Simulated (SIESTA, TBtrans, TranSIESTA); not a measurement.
## 1 layer of Ag in Ta(110), on the host's in-plane sites: electron transport, first of a series

How does the conductance change along a series of junctions, the first being 1 layer of Ag in Ta(110), on the host's in-plane sites? The current runs along the third cell vector; the first and last atoms are layers of the leads.

Calculated with SIESTA 5.4.2, TranSIESTA 5.4.2 and TBtrans 5.4.2; PBEsol, numerical atomic orbitals (DZP), PseudoDojo norm-conserving files converted to PSML; Green functions with half-infinite leads, in the first sound run; inputs show where later runs differ.

Report form: the programs' logs are mostly left out.

**1. Starting point**

The cell holds 14 atoms: 13 Ta and 1 Ag. Cell: a = 3.320 Å, b = 2.875 Å, c = 32.811 Å, α = 90.0°, β = 90.0°, γ = 54.7°. Regions: left electrode layer, 4 atoms (4 Ta); scattering region, 6 atoms (5 Ta and 1 Ag); right electrode layer, 4 atoms (4 Ta). The structure's axis is c.

Coordinates:

```cif
data_structure
_symmetry_space_group_name_H-M 'P 1'
_symmetry_Int_Tables_number 1
_cell_length_a 3.3200
_cell_length_b 2.8752
_cell_length_c 32.8113
_cell_angle_alpha 90.000
_cell_angle_beta 90.000
_cell_angle_gamma 54.736
_cell_volume 255.73
loop_
_atom_site_label
_atom_site_type_symbol
_atom_site_fract_x
_atom_site_fract_y
_atom_site_fract_z
_atom_site_occupancy
Ta1 Ta 0.00000 0.00000 0.03577 1
Ta2 Ta 0.50000 0.00000 0.10732 1
Ta3 Ta 0.00000 0.00000 0.17887 1
Ta4 Ta 0.50000 0.00000 0.25042 1
Ta5 Ta 0.00000 0.00000 0.32197 1
Ta6 Ta 0.50000 0.00000 0.39352 1
Ag7 Ag 0.00000 0.00000 0.46423 1
Ta8 Ta 0.50000 0.00000 0.53494 1
Ta9 Ta 0.00000 0.00000 0.60648 1
Ta10 Ta 0.50000 0.00000 0.67803 1
Ta11 Ta 0.00000 0.00000 0.74958 1
Ta12 Ta 0.50000 0.00000 0.82113 1
Ta13 Ta 0.00000 0.00000 0.89268 1
Ta14 Ta 0.50000 0.00000 0.96423 1
```

**2. The electrode**

First the electrode alone: a periodic run of one principal layer, saved for the self-energies. Its Fermi level is the reference for all that follows.

The input, ELEC.fdf:

```
SystemLabel ELEC
NumberOfAtoms 4
NumberOfSpecies 2
%block ChemicalSpeciesLabel
  1 73 Ta
  2 47 Ag
%endblock ChemicalSpeciesLabel
LatticeConstant 1.0 Ang
%block LatticeVectors
  3.320000 0.000000 0.000000
  1.660000 2.347595 0.000000
  0.000000 0.000000 9.390378
%endblock LatticeVectors
AtomicCoordinatesFormat Ang
%block AtomicCoordinatesAndAtomicSpecies
  0.000000 0.000000 1.173797 1
  1.660000 0.000000 3.521392 1
  0.000000 0.000000 5.868986 1
  1.660000 0.000000 8.216581 1
%endblock AtomicCoordinatesAndAtomicSpecies
XC.Functional GGA
XC.Authors PBEsol
PAO.BasisSize DZP
PAO.EnergyShift 0.01 Ry
PAO.SplitNorm 0.15
Mesh.Cutoff 300 Ry
ElectronicTemperature 300 K
Spin non-polarized
MaxSCFIterations 200
SCF.MustConverge true
SCF.DM.Tolerance 0.0001
SCF.H.Tolerance 0.001 eV
SCF.Mixer.Method Pulay
SCF.Mixer.Weight 0.05
SCF.Mixer.History 10
WriteMullikenPop 1
%block kgrid.MonkhorstPack
  8 0 0 0.0
  0 10 0 0.0
  0 0 10 0.0
%endblock kgrid.MonkhorstPack
Diag.ParallelOverK true
TS.HS.Save true
TS.DE.Save true
```

Run with:

```
$ OMP_NUM_THREADS=1 mpirun -n 4 siesta ELEC.fdf > s0.lead.out
```

Elapsed: 20 s, on 4 MPI ranks of Arm Neoverse V1, shared host; peak memory 0.74 GiB.

This step gave:

- free energy: -7080.7744 eV
- Fermi energy: -3.680 eV
- orbitals: 76
- largest coupling past the next principal layer: 0 eV

SIESTA lists orbital radii in bohr. The longest on the lead's atoms, 6.74 bohr, is 3.56 Å, so two such orbitals overlap up to 7.13 Å; the nearest atoms of layers two apart are 11.85 Å apart. The projectors of the pseudopotentials let the Hamiltonian reach a little farther than the overlap.

The open system couples each principal layer to its neighbours alone. The stored Hamiltonian has no element past the next layer.

**3. Self-consistent junction, 0 V, 14 atoms, case layers 1**

This step: PBEsol, numerical atomic orbitals (DZP), PseudoDojo norm-conserving files converted to PSML; open system by non-equilibrium Green functions (TranSIESTA 5.4.2).

Now the junction itself. A periodic cycle gives a start, then the density is found from Green functions with open boundaries, summed on a complex contour that starts below the deepest valence shell.

The input, DEV.fdf:

```
SystemLabel DEV
NumberOfAtoms 14
NumberOfSpecies 2
%block ChemicalSpeciesLabel
  1 73 Ta
  2 47 Ag
%endblock ChemicalSpeciesLabel
LatticeConstant 1.0 Ang
%block LatticeVectors
  3.320000 0.000000 0.000000
  1.660000 2.347595 0.000000
  0.000000 0.000000 32.811301
%endblock LatticeVectors
AtomicCoordinatesFormat Ang
%block AtomicCoordinatesAndAtomicSpecies
  0.000000 0.000000 1.173797 1
  1.660000 0.000000 3.521392 1
  0.000000 0.000000 5.868986 1
  1.660000 0.000000 8.216581 1
  0.000000 0.000000 10.564175 1
  1.660000 0.000000 12.911770 1
  0.000000 0.000000 15.231853 2
  1.660000 0.000000 17.551937 1
  0.000000 0.000000 19.899532 1
  1.660000 0.000000 22.247126 1
  0.000000 0.000000 24.594721 1
  1.660000 0.000000 26.942315 1
  0.000000 0.000000 29.289910 1
  1.660000 0.000000 31.637504 1
%endblock AtomicCoordinatesAndAtomicSpecies
XC.Functional GGA
XC.Authors PBEsol
PAO.BasisSize DZP
PAO.EnergyShift 0.01 Ry
PAO.SplitNorm 0.15
Mesh.Cutoff 300 Ry
ElectronicTemperature 300 K
Spin non-polarized
MaxSCFIterations 200
SCF.MustConverge true
SCF.DM.Tolerance 0.002
SCF.H.Tolerance 0.03 eV
TS.SCF.DM.Tolerance 0.0001
TS.SCF.H.Tolerance 2.205e-04 Ry
SCF.Mixer.Method Pulay
SCF.Mixer.Weight 0.05
SCF.Mixer.History 10
WriteMullikenPop 1
%block kgrid.MonkhorstPack
  8 0 0 0.0
  0 10 0 0.0
  0 0 2 0.0
%endblock kgrid.MonkhorstPack
%block TS.Elecs
  Left
  Right
%endblock TS.Elecs
%block TS.Elec.Left
  HS ELEC.TSHS
  DM-init bulk
  chemical-potential Left
  semi-inf-direction -A3
  electrode-position 1
  bulk true
  Eta 0.0001 eV
  Out-of-core true
  tbt.Out-of-core false
%endblock TS.Elec.Left
%block TS.Elec.Right
  HS ELEC.TSHS
  DM-init bulk
  chemical-potential Right
  semi-inf-direction +A3
  electrode-position end -1
  bulk true
  Eta 0.0001 eV
  Out-of-core true
  tbt.Out-of-core false
%endblock TS.Elec.Right
%block TS.ChemPots
  Left
  Right
%endblock TS.ChemPots
%block TS.ChemPot.Left
  mu V/2
  contour.eq
    begin
      C-Left
      T-Left
    end
%endblock TS.ChemPot.Left
%block TS.Contour.C-Left
  part circle
  from -110.0 eV + V/2 to -10 kT + V/2
  points 40
  method g-legendre
%endblock TS.Contour.C-Left
%block TS.Contour.T-Left
  part tail
  from prev to inf
  points 10
  method g-fermi
%endblock TS.Contour.T-Left
%block TS.ChemPot.Right
  mu -V/2
  contour.eq
    begin
      C-Right
      T-Right
    end
%endblock TS.ChemPot.Right
%block TS.Contour.C-Right
  part circle
  from -110.0 eV - V/2 to -10 kT - V/2
  points 40
  method g-legendre
%endblock TS.Contour.C-Right
%block TS.Contour.T-Right
  part tail
  from prev to inf
  points 10
  method g-fermi
%endblock TS.Contour.T-Right
TS.Elecs.Neglect.Principal true
TS.Contours.Eq.Pole 2.5 eV
%block TS.Contours.nEq
  neq
%endblock TS.Contours.nEq
%block TS.Contour.nEq.neq
  part line
  from -|V|/2 - 5 kT to |V|/2 + 5 kT
  delta 0.02 eV
  method mid-rule
%endblock TS.Contour.nEq.neq
Diag.ParallelOverK true
SaveElectrostaticPotential true
DM.UseSaveDM true
SolutionMethod transiesta
TS.Voltage 0 eV
TS.SCF.dQ.Converge false
TS.Contours.nEq.Eta 0.005 eV
```

Run with:

```
$ OMP_NUM_THREADS=1 mpirun -n 4 siesta DEV.fdf > s0.scf0.out
```

The job ended after 5.1 min (4 MPI ranks; peak memory 1.1 GiB).

This step gave:

| Quantity | Value |
| --- | --- |
| orbitals | 266 |
| excess charge of the open region | 5.22e-4 e |

The open region is not held to a fixed charge; it ends 5.2e-4 electron over neutrality, which is small.

**4. Transmission at zero bias, 14 atoms, case layers 1**

This step: PBEsol, numerical atomic orbitals (DZP), PseudoDojo norm-conserving files converted to PSML; open system by non-equilibrium Green functions (TBtrans 5.4.2).

With the Hamiltonian fixed, the transmission follows on an energy grid along the real axis; no further self-consistency is needed.

The input, TBT.fdf:

```
TS.Voltage 0 eV
%block TBT.k
  16 0 0 0.0
  0 18 0 0.0
  0 0 1 0.0
%endblock TBT.k
%block TBT.Contour.line
  from -1.02 eV to 1.02 eV
  delta 0.04 eV
  method mid-rule
%endblock TBT.Contour.line
TBT.T.Bulk true
TBT.DOS.Gf true
TBT.T.Eig 0
TBT.Elecs.Eta 0.0001 eV
%include DEV.fdf
```

Run with:

```
$ OMP_NUM_THREADS=1 mpirun -n 4 tbtrans TBT.fdf > s0.tbt0.out
```

Wall time 94 s (4 MPI ranks); peak memory 0.2 GiB.

This step gave:

- transmission at the Fermi level: 0.5126
- open channels of the lead: 1.807
- conductance: 0.5114 G₀
- conductance per area: 5.08e14 S/m²
- thermopower: 4.872 μV/K

One spin. Transmission against energy, zero at the Fermi level:

```csv
energy (eV),transmission
-1.000,0.443
-0.960,0.434
-0.880,0.450
-0.840,0.447
-0.800,0.427
-0.720,0.410
-0.680,0.425
-0.640,0.398
-0.560,0.455
-0.520,0.472
-0.440,0.497
-0.400,0.516
-0.360,0.512
-0.280,0.572
-0.240,0.560
-0.200,0.553
-0.120,0.553
-0.080,0.530
-0.040,0.528
0.000,0.513
0.040,0.498
0.080,0.486
0.120,0.456
0.200,0.424
0.240,0.413
0.280,0.404
0.360,0.367
0.400,0.356
0.440,0.343
0.520,0.328
0.560,0.325
0.640,0.309
0.680,0.295
0.720,0.285
0.800,0.251
0.840,0.239
0.880,0.225
0.960,0.228
1.000,0.231
```

At the mean Fermi level; k in fractions of b1, b2. Transmission by k, the first 40 of 146 rows:

```csv
k1,k2,weight,t
-0.4375,2.00e-17,0.006944,1.008
-0.375,-3.50e-17,0.006944,0.7033
-0.3125,2.59e-19,0.006944,1.07e-9
-0.25,2.07e-19,0.006944,1.70e-9
-0.1875,-1.75e-17,0.006944,0.3193
-0.125,1.04e-19,0.006944,0.6379
-0.0625,5.19e-20,0.006944,0.4655
0,0,0.003472,0.2811
0.5,-4.15e-19,0.003472,0.6757
-0.4375,0.05556,0.006944,0.8452
-0.375,0.05556,0.006944,0.8732
-0.3125,0.05556,0.006944,0.1226
-0.25,0.05556,0.006944,6.21e-11
-0.1875,0.05556,0.006944,5.58e-4
-0.125,0.05556,0.006944,0.596
-0.0625,0.05556,0.006944,0.6675
0,0.05556,0.006944,0.4126
0.0625,0.05556,0.006944,0.4544
0.125,0.05556,0.006944,0.6214
0.1875,0.05556,0.006944,0.6051
0.25,0.05556,0.006944,0.1589
0.3125,0.05556,0.006944,2.40e-8
0.375,0.05556,0.006944,0.03543
0.4375,0.05556,0.006944,0.9596
0.5,0.05556,0.006944,0.8418
-0.4375,0.1111,0.006944,0.7237
-0.375,0.1111,0.006944,0.9587
-0.3125,0.1111,0.006944,0.1282
-0.25,0.1111,0.006944,1.80e-10
-0.1875,0.1111,0.006944,2.44e-8
-0.125,0.1111,0.006944,0.843
-0.0625,0.1111,0.006944,0.03875
0,0.1111,0.006944,0.907
0.0625,0.1111,0.006944,0.638
0.125,0.1111,0.006944,0.6356
0.1875,0.1111,0.006944,0.6431
0.25,0.1111,0.006944,0.521
0.3125,0.1111,0.006944,0.1715
0.375,0.1111,0.006944,0.1029
0.4375,0.1111,0.006944,0.626
```

Mulliken DOS an atom, one spin over height of the atomic layer and energy from the Fermi level.

Values in states/eV, 22 rows by 6 columns, each cell a mean:
```
0.13 0.25 0.08 0.25 0.14 0.16
0.85 1.14 0.16 1.14 0.86 0.73
0.15 0.33 0.14 0.33 0.16 0.18
0.15 0.23 0.09 0.23 0.16 0.20
0.24 0.29 0.12 0.29 0.25 0.31
0.31 0.37 0.13 0.37 0.31 0.36
0.36 0.37 0.12 0.37 0.36 0.40
0.43 0.43 0.14 0.43 0.44 0.42
0.43 0.44 0.15 0.44 0.44 0.40
0.48 0.50 0.16 0.50 0.50 0.50
0.57 0.80 0.24 0.80 0.60 0.63
0.63 0.62 0.20 0.62 0.66 0.69
0.65 0.65 0.19 0.65 0.70 0.73
0.72 0.68 0.19 0.68 0.77 0.83
0.73 0.71 0.18 0.71 0.80 0.89
0.68 0.75 0.19 0.75 0.74 0.84
0.59 0.74 0.20 0.74 0.64 0.71
0.56 0.65 0.16 0.65 0.60 0.64
0.60 0.68 0.17 0.68 0.65 0.63
0.64 0.69 0.20 0.69 0.69 0.70
0.53 0.64 0.17 0.64 0.57 0.57
0.54 0.63 0.16 0.63 0.58 0.57
```
Columns: height of the atomic layer (Å) from 10.6 to 22.2; rows upwards: energy from the Fermi level (eV) from -1 to 1.

One spin. Open channels of the lead against energy, zero at the Fermi level:

```csv
energy (eV),open channels of the lead
-1.000,1.38
-0.920,1.45
-0.800,1.49
-0.720,1.51
-0.600,1.49
-0.520,1.49
-0.440,1.63
-0.320,2.04
-0.240,2.05
-0.160,1.95
-0.040,1.85
0.000,1.81
0.040,1.77
0.160,1.52
0.240,1.41
0.320,1.29
0.440,1.19
0.520,1.09
0.600,1.02
0.720,0.749
0.800,0.645
0.920,0.590
1.000,0.597
```

One spin; device region. Density of states, device against energy, zero at the Fermi level; read off at these points:

energy (eV), density of states, device (states/eV) and a bar:
```
   -1.000       3.22 ########
   -0.920       2.93 #######
   -0.880       3.25 ########
   -0.800       4.26 ###########
   -0.720       3.24 ########
   -0.640       3.18 ########
   -0.600       3.25 ########
   -0.520       3.72 ##########
   -0.440       3.93 ##########
   -0.360       3.87 ##########
   -0.320       4.06 ###########
   -0.280       4.15 ###########
   -0.240       3.86 ##########
   -0.160       3.62 #########
   -0.120       3.49 #########
   -0.040       3.27 ########
    0.000       3.28 ########
    0.040       4.29 ############
    0.120       2.74 ######
    0.160       2.48 ######
    0.240       2.26 #####
    0.320       2.33 #####
    0.360       2.23 #####
    0.440       1.87 ###
    0.520       1.76 ###
    0.600       1.50 ##
    0.640       1.32 ##
    0.720       0.95 
    0.760       1.73 ###
    0.800       0.83 
    0.880       9.77 ##############################
    0.920       0.85 
    1.000       1.14 #
```

The conductance is 0.511 G0. By hand: With G0 = 2e²/h = 77.48 µS, G = 0.511 × 77.48 µS = 39.6 µS, a resistance of 25.2 kΩ a cell. Mott's formula S = −(π²k²T/3e) d ln T/dE has the factor 7.33 µV/K × eV at 300 K; T(−0.05 eV) = 0.5281 and T(+0.05 eV) = 0.4948 give a slope of -0.652 per eV and S ≈ 4.78 µV/K, against 4.87 from the full integral. Per area that is a resistance of 0.00197 Ω µm², or 1.41 fΩ m² once the contact resistance of the lead's 1.805 channels (thermal mean) is taken off.

**5. Self-consistent junction, 0 V, 14 atoms, case layers 2**

This step: PBEsol, numerical atomic orbitals (DZP), PseudoDojo norm-conserving files converted to PSML; open system by non-equilibrium Green functions (TranSIESTA 5.4.2).

System of this step: 2 layers of Ag in Ta(110), on the host's in-plane sites. The cell holds 14 atoms: 12 Ta and 2 Ag. Cell: a = 3.320 Å, b = 2.875 Å, c = 32.756 Å, α = 90.0°, β = 90.0°, γ = 54.7°. Regions: left electrode layer, 4 atoms (4 Ta); scattering region, 6 atoms (4 Ta and 2 Ag); right electrode layer, 4 atoms (4 Ta). The structure's axis is c.

Changed here: layers 2.

Edit DEV.fdf of step 3 so:

```diff
@@ -11,3 +11,3 @@
   1.660000 2.347595 0.000000
-  0.000000 0.000000 32.811301
+  0.000000 0.000000 32.756280
 %endblock LatticeVectors
@@ -22,9 +22,9 @@
   0.000000 0.000000 15.231853 2
-  1.660000 0.000000 17.551937 1
-  0.000000 0.000000 19.899532 1
-  1.660000 0.000000 22.247126 1
-  0.000000 0.000000 24.594721 1
-  1.660000 0.000000 26.942315 1
-  0.000000 0.000000 29.289910 1
-  1.660000 0.000000 31.637504 1
+  1.660000 0.000000 17.524426 2
+  0.000000 0.000000 19.844510 1
+  1.660000 0.000000 22.192104 1
+  0.000000 0.000000 24.539699 1
+  1.660000 0.000000 26.887293 1
+  0.000000 0.000000 29.234888 1
+  1.660000 0.000000 31.582482 1
 %endblock AtomicCoordinatesAndAtomicSpecies
```

Run with:

```
$ OMP_NUM_THREADS=1 mpirun -n 4 siesta DEV.fdf > s1.scf0.out
```

Wall time 2.9 min (4 MPI ranks); peak memory 1 GiB.

The open region is not held to a fixed charge; it ends 5.9e-5 electron under neutrality, which is small.

**6. T(E) at 0 V, 14 atoms, case layers 2**

This step: PBEsol, numerical atomic orbitals (DZP), PseudoDojo norm-conserving files converted to PSML; open system by non-equilibrium Green functions (TBtrans 5.4.2).

TBT.fdf is that of step 4.

Run with:

```
$ OMP_NUM_THREADS=1 mpirun -n 4 tbtrans TBT.fdf > s1.tbt0.out
```

The job ended after 94 s (4 MPI ranks; peak memory 0.2 GiB).

One spin. Table of transmission by energy, zero at the Fermi level:

energy (eV), transmission and a bar from the least value:
```
   -1.000      0.252 #######
   -0.920      0.275 #########
   -0.880      0.287 ##########
   -0.800      0.298 ##########
   -0.720      0.317 ###########
   -0.640      0.323 ############
   -0.600      0.328 ############
   -0.520      0.374 ###############
   -0.440      0.435 ###################
   -0.360      0.508 #######################
   -0.320      0.547 #########################
   -0.240      0.608 #############################
   -0.200      0.623 ##############################
   -0.160      0.606 #############################
   -0.120      0.591 ############################
   -0.040      0.575 ###########################
    0.000      0.546 #########################
    0.040      0.521 ########################
    0.120      0.469 #####################
    0.160      0.436 ###################
    0.240      0.386 ################
    0.320      0.356 ##############
    0.360      0.342 #############
    0.440      0.323 ############
    0.520      0.298 ##########
    0.600      0.244 #######
    0.640      0.220 #####
    0.720      0.186 ###
    0.800      0.172 ##
    0.880      0.135 
    0.920      0.132 
    1.000      0.136
```

The conductance is 0.545 G0, 6.6 % over that of the case layers 1. Per area that is a resistance of 0.00184 Ω µm², or 1.29 fΩ m² once the contact resistance of the lead's 1.805 channels (thermal mean) is taken off.

**7. The junction at zero bias, 16 atoms, case layers 3**

This step: PBEsol, numerical atomic orbitals (DZP), PseudoDojo norm-conserving files converted to PSML; open system by non-equilibrium Green functions (TranSIESTA 5.4.2).

System of this step: 3 layers of Ag in Ta(110), on the host's in-plane sites. The cell holds 16 atoms: 13 Ta and 3 Ag. Cell: a = 3.320 Å, b = 2.875 Å, c = 37.396 Å, α = 90.0°, β = 90.0°, γ = 54.7°. Regions: left electrode layer, 4 atoms (4 Ta); scattering region, 8 atoms (5 Ta and 3 Ag); right electrode layer, 4 atoms (4 Ta). The structure's axis is c.

Changed here: layers 3.

Edit DEV.fdf of step 5 so:

```diff
@@ -1,3 +1,3 @@
 SystemLabel DEV
-NumberOfAtoms 14
+NumberOfAtoms 16
 NumberOfSpecies 2
@@ -11,3 +11,3 @@
   1.660000 2.347595 0.000000
-  0.000000 0.000000 32.756280
+  0.000000 0.000000 37.396447
 %endblock LatticeVectors
@@ -23,8 +23,10 @@
   1.660000 0.000000 17.524426 2
-  0.000000 0.000000 19.844510 1
-  1.660000 0.000000 22.192104 1
-  0.000000 0.000000 24.539699 1
-  1.660000 0.000000 26.887293 1
-  0.000000 0.000000 29.234888 1
-  1.660000 0.000000 31.582482 1
+  0.000000 0.000000 19.816999 2
+  1.660000 0.000000 22.137083 1
+  0.000000 0.000000 24.484677 1
+  1.660000 0.000000 26.832272 1
+  0.000000 0.000000 29.179866 1
+  1.660000 0.000000 31.527461 1
+  0.000000 0.000000 33.875055 1
+  1.660000 0.000000 36.222650 1
 %endblock AtomicCoordinatesAndAtomicSpecies
```

Run with:

```
$ OMP_NUM_THREADS=1 mpirun -n 4 siesta DEV.fdf > s2.scf0.out
```

The job ended after 5.3 min (4 MPI ranks; peak memory 1.1 GiB).

The open region is not held to a fixed charge; it ends 3.8e-4 electron over neutrality, which is small.

**8. T(E) at 0 V, 16 atoms, case layers 3**

This step: PBEsol, numerical atomic orbitals (DZP), PseudoDojo norm-conserving files converted to PSML; open system by non-equilibrium Green functions (TBtrans 5.4.2).

TBT.fdf is that of step 6.

Run with:

```
$ OMP_NUM_THREADS=1 mpirun -n 4 tbtrans TBT.fdf > s2.tbt0.out
```

The job ended after 94 s (4 MPI ranks; peak memory 0.25 GiB).

One spin. Transmission against energy, zero at the Fermi level:

```csv
energy (eV),transmission
-1.000,0.216
-0.920,0.211
-0.880,0.218
-0.800,0.212
-0.720,0.209
-0.640,0.209
-0.600,0.207
-0.520,0.240
-0.440,0.266
-0.360,0.315
-0.320,0.351
-0.240,0.401
-0.160,0.413
-0.120,0.428
-0.040,0.419
0.000,0.417
0.040,0.418
0.120,0.414
0.160,0.397
0.240,0.386
0.320,0.341
0.360,0.335
0.440,0.302
0.520,0.278
0.600,0.255
0.640,0.233
0.720,0.204
0.800,0.166
0.880,0.144
0.920,0.131
1.000,0.117
```

The conductance is 0.418 G0, 18 % under that of the case layers 1. Per area that is a resistance of 0.00241 Ω µm², or 1.85 fΩ m² once the contact resistance of the lead's 1.805 channels (thermal mean) is taken off.

**9. Self-consistent junction, 0 V, 16 atoms, case layers 4**

This step: PBEsol, numerical atomic orbitals (DZP), PseudoDojo norm-conserving files converted to PSML; open system by non-equilibrium Green functions (TranSIESTA 5.4.2).

System of this step: 4 layers of Ag in Ta(110), on the host's in-plane sites. The cell holds 16 atoms: 12 Ta and 4 Ag. Cell: a = 3.320 Å, b = 2.875 Å, c = 37.341 Å, α = 90.0°, β = 90.0°, γ = 54.7°. Regions: left electrode layer, 4 atoms (4 Ta); scattering region, 8 atoms (4 Ta and 4 Ag); right electrode layer, 4 atoms (4 Ta). The structure's axis is c.

Changed here: layers 4.

Edit DEV.fdf of step 7 so:

```diff
@@ -11,3 +11,3 @@
   1.660000 2.347595 0.000000
-  0.000000 0.000000 37.396447
+  0.000000 0.000000 37.341425
 %endblock LatticeVectors
@@ -24,9 +24,9 @@
   0.000000 0.000000 19.816999 2
-  1.660000 0.000000 22.137083 1
-  0.000000 0.000000 24.484677 1
-  1.660000 0.000000 26.832272 1
-  0.000000 0.000000 29.179866 1
-  1.660000 0.000000 31.527461 1
-  0.000000 0.000000 33.875055 1
-  1.660000 0.000000 36.222650 1
+  1.660000 0.000000 22.109572 2
+  0.000000 0.000000 24.429655 1
+  1.660000 0.000000 26.777250 1
+  0.000000 0.000000 29.124844 1
+  1.660000 0.000000 31.472439 1
+  0.000000 0.000000 33.820033 1
+  1.660000 0.000000 36.167628 1
 %endblock AtomicCoordinatesAndAtomicSpecies
```

Run with:

```
$ OMP_NUM_THREADS=1 mpirun -n 4 siesta DEV.fdf > s3.scf0.out
```

Wall time 4.4 min (4 MPI ranks); peak memory 1.1 GiB.

The open region is not held to a fixed charge; it ends 4.5e-5 electron under neutrality, which is small.

(Continued in part 2 of 2.)

[Logs are printed without paths, hosts, clocks, repeated set-up lines and the standing remarks that a program may print on its own settings, such as how far it seeks lower states.]

[Hosts, paths, dates, database ids (printed as entryN), source tags and the programs' standing remarks are cut or masked in the printed files.]
